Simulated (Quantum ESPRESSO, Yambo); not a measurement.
An input for Yambo 5.3.0 (SnS2 (2H monolayer)):

```
optics
bss
bse
em1s
dipoles
rim_cut
rim_w
RandQpts= 3000000
RandGvec= 100 RL
CUTGeo= "slab z"
RandGvecW= 9 RL
Chimod= "HARTREE"
BSKmod= "SEX"
BSEmod= "resonant"
BSSmod= "d"
BSENGexx= 30 Ry
BSENGBlk= 5.5 Ry
% BSEQptR
 1 | 1 |
%
% BSEBands
 13 | 19 |
%
% BEnRange
 0 | 6 | eV
%
% BDmRange
 0.1 | 0.1 | eV
%
BEnSteps= 121
% BLongDir
 1 | 0 | 0 |
%
% BndsRnXs
 1 | 36 |
%
NGsBlkXs= 5.5 Ry
% LongDrXs
 1 | 1 | 0 |
%
% KfnQP_E
 1.451 | 1.0 | 1.0 |
%
WRbsWF
```

```sh
OMP_NUM_THREADS=1 mpirun -n 4 yambo -F bse2.in -J bse2 -C bse2 > bse2.log
```

The stored states that it reads are on a 9×9×1 mesh. The cell holds 3 atoms: 1 Sn and 2 S. Cell: a = 3.617 Å, b = 3.617 Å, c = 15.000 Å, α = 90.0°, β = 90.0°, γ = 120.0°. Vacuum lies along c.

Estimate wall time and host memory on 4 MPI ranks of Arm Neoverse V2, shared host.

It took 2.1 min; on shared hardware allow 62 s to 4.2 min. Peak host memory was 2.3 GiB.

The kernel grows as the square of the matrix size, and full diagonalisation as its cube.

[Paths, hosts, dates, memory and timing lines, banners, echoed tables and standing remarks are left out of the program output.]

[Logs are printed without paths, hosts, clocks, repeated set-up lines and the standing remarks that a program may print on its own settings, such as how far it seeks lower states.]

[Runs of the session that timed out or met a known fault of the program may be left out.]

[Hosts, paths, dates, database ids (printed as entryN), source tags and the programs' standing remarks are cut or masked in the printed files.]

[This study's Quantum ESPRESSO runs used version 7.5.]
